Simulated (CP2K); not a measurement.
Two runs for the C K edge of urea. Run A: CP2K XAS_TDP, all-electron GAPW, PBEh(45%), aug-cc-pVDZ, TDA, no relativity. Run B differs in one setting.

First lines with a strength over 0.0015. A:

```
                    atom  energy (eV)  states  strength, one atom
C2 (bonded to 2 N and O)       284.32       1              0.0808
                               288.45       1              0.0033
                               289.27       1              0.0021
                               289.64       1              0.0055
                               289.68       1              0.0050
```

B:

```
                    atom  energy (eV)  states  strength, one atom
C2 (bonded to 2 N and O)       272.35       1              0.0073
                               273.02       1              0.0324
                               273.49       1              0.0116
                               275.52       1              0.0026
                               276.07       1              0.0016
```

Which was it: the functional, GW2X switched on, the basis, scalar relativity switched on?

The functional (functional from PBEh(45%) to PBE; the lines alone don't name the new value). A functional moves all lines by electronvolts and changes their spacings and strengths. For C2 the rule picks another line of the list in the two runs, so no shift is given.

Run times and hardware (CP2K, core-level spectrum, CH4N2O, 8 atoms, basis aug-cc-pVDZ), all on 2 threads of Arm Neoverse V1, shared host:

| level | wall time |
| --- | --- |
| PBEh(45%), all-electron | 12 s |
| PBE, all-electron | 24 s |

[Banner, clock and machine lines of the logs are left out without a mark of their own.]

[Logs are printed without paths, hosts, clocks, repeated set-up lines and the standing remarks that a program may print on its own settings, such as how far it seeks lower states.]

[Hosts, paths, dates, database ids (printed as entryN), source tags and the programs' standing remarks are cut or masked in the printed files.]
